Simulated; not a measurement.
# Slab bands of 3 layers of Tl on Au(111), part 2 of 3

Wanted: the bands of 3 layers of Tl on Au(111), and its levels against the vacuum.

Plane-wave DFT, PBE, built-in PAW (the session's first sound run).

So far, work function, upper face (eV): step 2 (relaxing the slab) 3.49.

### Step 3. Bands and layer weights

Projections on the atoms tell how each level spreads over the atomic layers. In a slab this thin or layered, weight on the outer layers doesn't make a level a surface state.

Contents of input.yaml:

```yaml
crystal:
  lattice:
    - [2.8849956672, 0.0, 0.0]
    - [1.4424978336, 2.4984795376, 0.0]
    - [0.0, 0.0, 41.5558909829]
  atoms:
    - { symbol: Au, position: [0.6666666667, 0.6666666667, 0.2104258632] }
    - { symbol: Au, position: [0.0, 0.0, 0.2708141871] }
    - { symbol: Au, position: [0.3333333333, 0.3333333333, 0.3299454752] }
    - { symbol: Au, position: [0.6666666667, 0.6666666667, 0.3866303168] }
    - { symbol: Au, position: [0.0, 0.0, 0.4433151584] }
    - { symbol: Au, position: [0.3333333333, 0.3333333333, 0.5] }
    - { symbol: Au, position: [0.6666666667, 0.6666666667, 0.5593476627] }
    - { symbol: Au, position: [0.0, 0.0, 0.6199964596] }
    - { symbol: Tl, position: [0.3333333333, 0.3333333333, 0.6886404167] }
    - { symbol: Tl, position: [0.6666666667, 0.6666666667, 0.7752222924] }
    - { symbol: Tl, position: [0.0, 0.0, 0.8561576535] }
kpoints:
  mp_grid: { grid: [18, 18, 1] }
  band_path:
    path: [[0, 0, 0], [0.5, 0, 0], [0.66666667, 0.33333333, 0], [0, 0, 0]]
    npoints: 24
hamiltonian:
  xc: pbe
scf:
  occupations: { method: fermi_dirac, width: 0.05 }
  convergence: { dr2_threshold: 1.0e-09 }
efield:
  axis: 3
  dipole_correction: true
  ramp_position: 0.97
  ramp_width: 0.06
output:
  fatbands: true
  dos: { projected: true, e_range: [-8, 5] }
  write_potential: true
  write_density: true
  volumetric_format: npy
  elf: true
```

Started as:

```bash
$ dft run input.yaml --threads 4 --pin off --max-ram 12288MiB --backend cpu --events-out ev --progress --plain --runs-dir out
```

Numbers of over 12 decimals in the logs are rounded to 6 here.

Log:

```text
[...]
Crystal: 11 atoms, lattice volume = 299.539 Å³
Basis set: ecut = 420 eV, 5851 PW (Γ)
Bands: 115, of which v1, the nominal top of the filled ones, is band 96 counted from 1 (95 counted from 0)
Symmetry: 6 space group operations
[...]
k-points: 37 of 324 (time reversal used)
[...]
SCF iter   1: F=—  HF=-139524.523851 eV  |F-HF|=—  |Δ(HF+E_count)|=         —  Δρ=6.39e-3  dr2=2.02e1  ethr=1.77e-3  p=0.044 e·Å  D=2.68e-2 V/Å  ΔV_dip=-1.11 eV  dr2_dipole=1.10e1  V_vac-E_F(+/−)=3.45/4.56 eV  ⟨swp⟩=6.6  Hψ=16530  notcnv=0  defer=179
[...]
SCF iter  11: F=-139524.346320 eV  HF=-139524.346320 eV  |F-HF|=0.00e0  |Δ(HF+E_count)|=  4.95e-10  Δρ=2.26e-7  dr2=5.28e-10  ethr=1.00e-12  p=0.070 e·Å  D=4.22e-2 V/Å  ΔV_dip=-1.75 eV  dr2_dipole=1.57e-11  V_vac-E_F(+/−)=3.48/5.23 eV  ⟨swp⟩=2.9  Hψ=8268  notcnv=0
[...]
SCF 1 converged in 11 iterations: F = -139524.346320 eV  dr2 = 5.28e-10
[...]
NSCF: frozen V_eff on 73 k-points
efield: sawtooth ramp at fractional position 0.9700 (kept from the solve that this one continues, or follows in the run), width 0.0600; the density the first Hamiltonian is built on has a dipole p = 0.070 e·Å; the dipole correction subtracts the counter field D = 4.22e-2 V/Å, which shifts the + side's vacuum level by -1.75 eV against the − side's; the planar-averaged density in the ramp window peaks in size at 2.1e-4 e/Å³
[...]
SCF converged after 11 iterations
Free energy (F): -139524.346320 eV
[...]
Internal energy: -139524.310725 eV  (E = F + TS)
E sigma→0 (E₀):  -139524.328523 eV
Entropy (-TS):   -0.035595 eV (-3.236 meV/atom)
Fermi energy:    11.214339 eV
Dipole field:    D = 0.042158 V/Å  (p = 0.069786 e·Å, saw-weighted, corrected)
Work function:   Φ+ = 3.4777 eV (in doubt: plateau slope 2.2e-2 eV/Å)   Φ− = 5.2328 eV
[...]
--- Band table (eV; the first three rows and the last of 37) ---
  k-point 0: bands = [... 92 lower, 8.8199, 8.8199, 9.0540, 9.0540, 9.1918, 9.1918, 9.3579, 10.7545, ... 15 higher]
  k-point 1: bands = [... 92 lower, 8.7814, 8.8215, 8.9537, 9.0556, 9.1956, 9.2589, 9.9067, 11.0226, ... 15 higher]
  k-point 2: bands = [... 92 lower, 8.7514, 8.8241, 9.0588, 9.1749, 9.2066, 9.7763, 10.5371, 11.4946, ... 15 higher]
  k-point 36: bands = [... 92 lower, 11.6155, 11.9816, 11.9849, 12.2046, 13.8516, 13.8549, 13.8600, 14.2288, ... 15 higher]
```

The job ended after 78 s (4 threads of Intel Xeon Platinum 8559C (Emerald Rapids), shared host; peak memory 2.2 GiB; 5.1 min of CPU time).

This step gave:

```
energy at zero smearing        : -139524.3285 eV
work function, upper face      : 3.478 eV
work function, lower face      : 5.233 eV
dipole along the normal        : 0.06979 e·Å
step between the vacuum levels : -1.755 eV
```

The density of states has structure finer than the step of the table below, so its rows give means over 0.25 eV, whole bins alone (the curve runs from -8 to 2 eV). Peaks (eV: height): -4.610: 29.2, -4.480: 26.5, -4.350: 26.3, -4.220: 24.2, -3.050: 26.3, -2.170: 30.9, -1.970: 24.0.

Table of density of states by energy, zero at the Fermi level; means over each step:

energy (eV), density of states (states/eV a cell) and a bar:
```
    -7.75        2.1 
    -7.50        2.5 #
    -7.25        3.7 ##
    -7.00        5.4 #####
    -6.75        7.9 ########
    -6.50       11.9 ##############
    -6.25       13.1 ################
    -6.00       13.4 ################
    -5.75       13.6 #################
    -5.50       12.9 ################
    -5.25       14.0 #################
    -5.00       16.3 #####################
    -4.75       17.6 #######################
    -4.50       22.8 ##############################
    -4.25       21.7 ############################
    -4.00       18.3 ########################
    -3.75       16.6 #####################
    -3.50       18.1 #######################
    -3.25       18.1 #######################
    -3.00       18.6 ########################
    -2.75       17.1 ######################
    -2.50       17.5 ######################
    -2.25       18.8 ########################
    -2.00       19.9 ##########################
    -1.75        9.2 ##########
    -1.50        4.3 ###
    -1.25        3.6 ##
    -1.00        3.4 ##
    -0.75        3.4 ##
    -0.50        3.6 ##
    -0.25        3.6 ##
     0.00        4.1 ###
     0.25        3.7 ##
     0.50        3.6 ##
     0.75        3.5 ##
     1.00        3.6 ##
     1.25        3.9 ###
     1.50        3.6 ##
     1.75        3.7 ##
```

Projected DOS per atom over height of the atomic layer and energy from the Fermi level. Layers: Au Au Au Au Au Au Au Au Tl Tl Tl from below.

Ten even steps from '_' (0.07 states/eV) to '@' (3.10 states/eV), each cell a mean:
```
________________......
________________......
________________......
________________......
________________......
__________________....
__________________....
..____________________
++******++++==::______
@@##******##%%++..____
@@**++++====####____..
%%************%%______
%%**++++++++**%%______
%%####****##**%%..____
++##%%%%%%%%##@@______
==************++______
--**========++==______
--++++====++++++______
..==++****++==--______
__..::----::....______
____........__________
______________________
```
Columns: height of the atomic layer (Å) from 8.74 to 35.6 (not evenly spaced); rows upwards: energy from the Fermi level (eV) from -7.96 to 1.95.

Shares of the projected weight; 11 atomic layers. Electronic bands along the path, in eV, zero at the Fermi level:

```tsv
point	band 93	band 94	band 95	band 96	band 97	band 98	band 99	band 100
Γ	-2.39	-2.39	-2.16	-2.16	-2.02	-2.02	-1.86	-0.46
halfway	-2.15	-1.96	-1.94	-1.46	-0.94	-0.05	0.82	1.64
M	-1.39	-0.52	0.16	0.63	0.94	1.09	1.12	1.16
halfway	-1.52	1.30	1.42	1.56	1.72	1.93	2.20	2.53
K	0.40	0.77	0.77	0.99	2.64	2.64	2.65	3.01
halfway	-2.12	-2.03	-1.43	-0.90	-0.45	0.45	1.35	2.10
Γ	-2.39	-2.39	-2.16	-2.16	-2.02	-2.02	-1.86	-0.46
```

Of the projections kept (top two layers, bottom two layers, interior), the largest for each band there; the rest of the weight can lie on other orbitals:

```tsv
point	band 93	band 94	band 95	band 96	band 97	band 98	band 99	band 100
Γ	interior 0.80	interior 0.80	interior 0.56	interior 0.56	interior 0.55	interior 0.55	interior 0.56	bottom two layers 0.51
M	bottom two layers 1.00	interior 0.66	interior 0.89	interior 0.92	interior 0.91	interior 0.62	interior 1.00	interior 0.77
K	top two layers 0.65	interior 0.60	top two layers 0.50	top two layers 0.97	interior 0.78	interior 0.99	interior 0.96	bottom two layers 0.54
Γ	interior 0.80	interior 0.80	interior 0.56	interior 0.56	interior 0.55	interior 0.55	interior 0.56	bottom two layers 0.51
```

Surface states, by row:

```tsv
point	level (eV from the Fermi level)	share on the top two layers	share on the bottom two layers
Γ	-0.036	0.8835	0.004117
K	-2.626	0.9829	2.02e-5
K	-2.532	0.9997	3.03e-6
K	0.0371	0.9736	0
K	0.9903	0.969	0
M	-2.836	0.6857	0.1118
M	-2.628	0.6047	0.1337
M	-1.394	0	0.9986
M	1.445	0	0.7231
```

ELF in the ca plane at fractional y = 0.000, with atoms of Au and Tl within 0.2 Å of it. It is the smooth field of the valence electrons, not physical close to the nuclei.

Ten even steps from '0' (0.06) to '9' (0.74), each cell a mean:
```
42122110011221136897632122222100012222111244
32222221122222124666421123333100123333211234
21234421123432112343211234443210134444321123
11345432234543111222211244444310234444321112
11245432234543112222211234444310234444321122
22233321123332123555321233433200133443311134
42222211112221135787531122322100022332211234
52211110011111136898632112221000012222111243
```
Columns run along c (16.0 Å, from fractional 0.46 to 0.85 of the cell), rows up along a (2.9 Å). Atoms in or near the plane, at fractional coordinates: Au at (0.62, 0.00).

Electrostatic potential energy in the ca plane at fractional y = 0.000, with atoms of Au and Tl within 0.2 Å of it. With pseudopotentials it is smooth inside the atoms' cores, unlike the true potential.

Ten even steps from '0' (-34 eV) to '9' (14 eV), each cell a mean:
```
48999999999999972000389999999999999999999971
79988899998889985102699988789999998888999985
99876689987678998767999976578999997557899998
99864579985458999999999874358999986435899999
99864589986468999888999875468999987446899998
89987899998789997435899987678999998778999997
69999999999999983000489998889999999889999973
48999999999999971000289999999999999999999971
```
Columns run along c (16.0 Å, from fractional 0.46 to 0.85 of the cell; values clipped at the 3rd and 97th percentile), rows up along a (2.9 Å). Atoms in or near the plane, at fractional coordinates: Au at (0.62, 0.00).

Valence density in the ca plane at fractional y = 0.000, with atoms of Au and Tl within 0.2 Å of it. It is the smooth field of the valence electrons, not physical close to the nuclei.

Values in units of 1e0 e/Å³, 5 rows by 16 columns, each cell a mean:
```
0.7 0.3 0.2 0.2 0.2 0.6 7.4 2.4 0.2 0.3 0.1 0.0 0.2 0.2 0.1 0.8
0.3 0.8 0.4 0.5 0.7 0.2 1.1 0.4 0.2 0.7 0.2 0.1 0.4 0.6 0.1 0.2
0.3 1.3 0.5 0.7 1.2 0.2 0.3 0.2 0.3 1.0 0.3 0.1 0.6 0.9 0.1 0.1
0.4 0.5 0.3 0.3 0.5 0.3 2.4 0.8 0.2 0.5 0.2 0.1 0.3 0.4 0.1 0.4
0.8 0.2 0.1 0.2 0.2 0.7 9.7 3.1 0.1 0.2 0.1 0.0 0.2 0.2 0.1 0.9
```
Columns run along c (16.0 Å, from fractional 0.46 to 0.85 of the cell), rows up along a (2.9 Å). Atoms in or near the plane, at fractional coordinates: Au at (0.62, 0.00).

The work function of the upper face is 3.48 eV. The program marks this work function as in doubt.

### Step 4. With spin-orbit coupling

This step: plane-wave DFT, PBE, fully relativistic PAW with spin-orbit coupling.

Heavy atoms split their bands by spin-orbit coupling, so the bands are run again with fully relativistic files.

input.yaml, the sections that differ from step 3:

```yaml
hamiltonian:
  xc: pbe
  pseudopotentials: { kind: paw_fr }
magnetization:
  noncollinear: true
  spin_orbit: true
scf:
  occupations: { method: fermi_dirac, width: 0.05 }
  convergence: { dr2_threshold: 1.0e-08 }
output:
  fatbands: true
  write_potential: true
  write_density: true
  volumetric_format: npy
kpoints:
  mp_grid: { grid: [18, 18, 1] }
  band_path:
    path: [[0, 0, 0], [0.5, 0, 0], [0.66666667, 0.33333333, 0], [0, 0, 0]]
    npoints: 14
# crystal, efield: as in step 3
```

Log:

```text
[...]
non-collinear run that drives no moment, with spin-orbit: no starting moment large enough to seed its density (crystal.atoms[].spin), no starting occupations that ask for one, no magnetisation constraint and no magnetic field, so the semilocal B_xc is pinned to zero
Crystal: 11 atoms, lattice volume = 299.539 Å³
Basis set: ecut = 420 eV, 5851 PW (Γ)
Bands: 230, of which v1, the nominal top of the filled ones, is band 191 counted from 1 (190 counted from 0)
Symmetry: 6 space group operations + 6 with time reversal
[...]
k-points: 37 of 324 (time reversal used)
Projection manifold: j_resolved (fully-relativistic pseudo-atomic orbitals)
[...]
SCF iter   1: F=—  HF=-139934.637420 eV  |F-HF|=—  |Δ(HF+E_count)|=         —  Δρ=5.36e-2  dr2=7.61e1  dr2_m=0.00e0 (ungated)  ethr=3.10e-3  |M|=0.00e0 ∫|m|=0.00e0 μB  |m|>n=0.0e0 m-floor=0.0e0 τ_xc=0.0e0  β_m=1.00  p=0.000 e·Å  D=2.90e-4 V/Å  ΔV_dip=-0.01 eV  dr2_dipole=5.63e1  V_vac-E_F(+/−)=4.42/4.44 eV  ⟨swp⟩=7.3  Hψ=40305  notcnv=0  defer=752
[...]
spin=Noncollinear: LDOS preconditioning applied to the charge; magnetization (m_x, m_y, m_z) channels mix plain (no charge-response kernel on spin).
SCF iter   2: F=—  HF=-139934.251324 eV  |F-HF|=—  |Δ(HF+E_count)|=   3.86e-1  Δρ=5.05e-2  dr2=1.47e1  dr2_m=0.00e0 (ungated)  ethr=3.10e-3  |M|=0.00e0 ∫|m|=0.00e0 μB  |m|>n=0.0e0 m-floor=0.0e0 τ_xc=0.0e0  β_m=0.51  p=0.064 e·Å  D=3.89e-2 V/Å  ΔV_dip=-1.62 eV  dr2_dipole=9.61e0  V_vac-E_F(+/−)=3.88/5.50 eV  ⟨swp⟩=2.7  Hψ=17569  notcnv=0  defer=1008
[...]
SCF iter  12: F=-139931.723705 eV  HF=-139931.723705 eV  |F-HF|=4.07e-10  |Δ(HF+E_count)|=  5.24e-10  Δρ=4.85e-7  dr2=1.51e-9  dr2_m=0.00e0 (ungated)  ethr=5.24e-12  |M|=0.00e0 ∫|m|=0.00e0 μB  |m|>n=0.0e0 m-floor=0.0e0 τ_xc=0.0e0  p=0.068 e·Å  D=4.13e-2 V/Å  ΔV_dip=-1.72 eV  dr2_dipole=8.73e-11  V_vac-E_F(+/−)=3.55/5.26 eV  ⟨swp⟩=3.5  Hψ=18687  notcnv=0
[...]
SCF 1 converged in 12 iterations: F = -139931.723705 eV  dr2 = 1.51e-9
[...]
SCF converged after 12 iterations
Magnetization: |M| = 0.0000 μB,  M = (+0.0000, +0.0000, +0.0000) μB
Absolute magnetization: 0.0000 μB (∫|m|)
  site 0: m = (+0.0000, +0.0000, +0.0000) μB, |m| = 0.0000 μB  (R = 1.19 Å)
  site 1: m = (+0.0000, +0.0000, +0.0000) μB, |m| = 0.0000 μB  (R = 1.19 Å)
  site 2: m = (+0.0000, +0.0000, +0.0000) μB, |m| = 0.0000 μB  (R = 1.19 Å)
  site 3: m = (+0.0000, +0.0000, +0.0000) μB, |m| = 0.0000 μB  (R = 1.19 Å)
  site 4: m = (+0.0000, +0.0000, +0.0000) μB, |m| = 0.0000 μB  (R = 1.19 Å)
  site 5: m = (+0.0000, +0.0000, +0.0000) μB, |m| = 0.0000 μB  (R = 1.19 Å)
  site 6: m = (+0.0000, +0.0000, +0.0000) μB, |m| = 0.0000 μB  (R = 1.19 Å)
  site 7: m = (+0.0000, +0.0000, +0.0000) μB, |m| = 0.0000 μB  (R = 1.19 Å)
  site 8: m = (+0.0000, +0.0000, +0.0000) μB, |m| = 0.0000 μB  (R = 1.19 Å)
  site 9: m = (+0.0000, +0.0000, +0.0000) μB, |m| = 0.0000 μB  (R = 1.19 Å)
  site 10: m = (+0.0000, +0.0000, +0.0000) μB, |m| = 0.0000 μB  (R = 1.19 Å)
Free energy (F): -139931.723705 eV
[...]
Internal energy: -139931.684242 eV  (E = F + TS)
E sigma→0 (E₀):  -139931.703973 eV
Entropy (-TS):   -0.039463 eV (-3.588 meV/atom)
Fermi energy:    11.186285 eV
Dipole field:    D = 0.041286 V/Å  (p = 0.068343 e·Å, saw-weighted, corrected)
Work function:   Φ+ = 3.5456 eV (in doubt: plateau slope 2.0e-2 eV/Å)   Φ− = 5.2640 eV
[...]
--- Band table (eV; the first three rows and the last of 37) ---
  k-point 0: bands = [... 187 lower, 8.9410, 8.9584, 8.9584, 9.1969, 9.1969, 9.3663, 9.3663, 9.4144, ... 35 higher]
  k-point 1: bands = [... 187 lower, 8.9623, 9.0516, 9.0652, 9.1515, 9.1882, 9.3575, 9.3591, 9.4557, ... 35 higher]
  k-point 2: bands = [... 187 lower, 9.0021, 9.0936, 9.1004, 9.2144, 9.2534, 9.3794, 9.4081, 9.8683, ... 35 higher]
  k-point 36: bands = [... 187 lower, 12.3143, 12.3172, 12.4115, 12.4364, 12.5147, 13.7682, 13.7734, 13.7762, ... 35 higher]
```

The job ended after 7.9 min (4 threads; peak memory 7.5 GiB; 31 min of CPU time).

Numbers from this step:

- energy at zero smearing: -139931.7040 eV
- work function, upper face: 3.546 eV
- work function, lower face: 5.264 eV
- dipole along the normal: 0.06834 e·Å
- step between the vacuum levels: -1.718 eV

Shares of the projected weight; 11 atomic layers. The electronic bands at the labelled points (eV, zero at the Fermi level):

```tsv
point	band 189	band 190	band 191	band 192	band 193	band 194	band 195	band 196
Γ	-2.23	-2.23	-1.99	-1.99	-1.82	-1.82	-1.77	-1.77
halfway	-1.73	-1.71	-1.34	-1.33	-0.85	-0.85	-0.01	-0.01
M	0.06	0.06	0.56	0.56	0.84	0.84	0.92	0.92
halfway	1.36	1.37	1.50	1.52	1.66	1.68	1.85	1.88
K	1.13	1.23	1.25	1.33	2.58	2.59	2.59	2.59
halfway	-1.31	-1.29	-0.81	-0.80	-0.38	-0.38	0.47	0.47
Γ	-2.23	-2.23	-1.99	-1.99	-1.82	-1.82	-1.77	-1.77
```

Of the projections kept (top two layers, bottom two layers, interior), the largest for each band there; the rest of the weight can lie on other orbitals:

```tsv
point	band 189	band 190	band 191	band 192	band 193	band 194	band 195	band 196
Γ	interior 0.73	interior 0.73	interior 0.83	interior 0.83	interior 0.51	interior 0.51	interior 0.69	interior 0.69
M	interior 0.89	interior 0.89	interior 0.91	interior 0.91	interior 0.98	interior 0.98	interior 0.69	interior 0.69
K	top two layers 0.97	interior 0.92	top two layers 0.94	top two layers 0.99	interior 0.86	interior 0.98	interior 0.91	interior 0.79
Γ	interior 0.73	interior 0.73	interior 0.83	interior 0.83	interior 0.51	interior 0.51	interior 0.69	interior 0.69
```

Surface states, by row:

```tsv
point	level (eV from the Fermi level)	share on the top two layers	share on the bottom two layers
Γ	0.0196	0.8756	0.001028
Γ	0.0196	0.8756	0.001028
K	-2.891	0	0.9949
K	-2.39	0.9845	1.11e-5
K	-2.384	0.94	1.50e-4
K	-2.317	0.9997	3.03e-6
K	-2.297	0.9997	4.04e-6
K	-0.1521	0.9446	0
K	-0.1267	0.99	0
K	-0.0668	0.9227	0
K	0.0486	0.9783	0
K	1.128	0.9227	0
K	1.131	0.9709	0
K	1.25	0.9438	0
K	1.328	0.9897	0
M	1.32	0	0.6881
M	1.32	0	0.6881
```

The work function of the upper face is 3.55 eV. The program marks this work function as in doubt.

(Part 2 of 3 ends here.)

[Logs are printed without paths, hosts, clocks, repeated set-up lines and the standing remarks that a program may print on its own settings, such as how far it seeks lower states.]

[Hosts, paths, dates, database ids (printed as entryN), source tags and the programs' standing remarks are cut or masked in the printed files.]

[Maps of the electrostatic potential energy from the program leave out the sawtooth potential of an applied field or a dipole correction, so their vacuum need not be flat; planar profiles and work functions include it.]

[The density of states shown here was stored with 400 of the rows of the run's finer table, so its peaks can read low, often by over a quarter, or be missed, and its means over a window can be off by a tenth or more.]
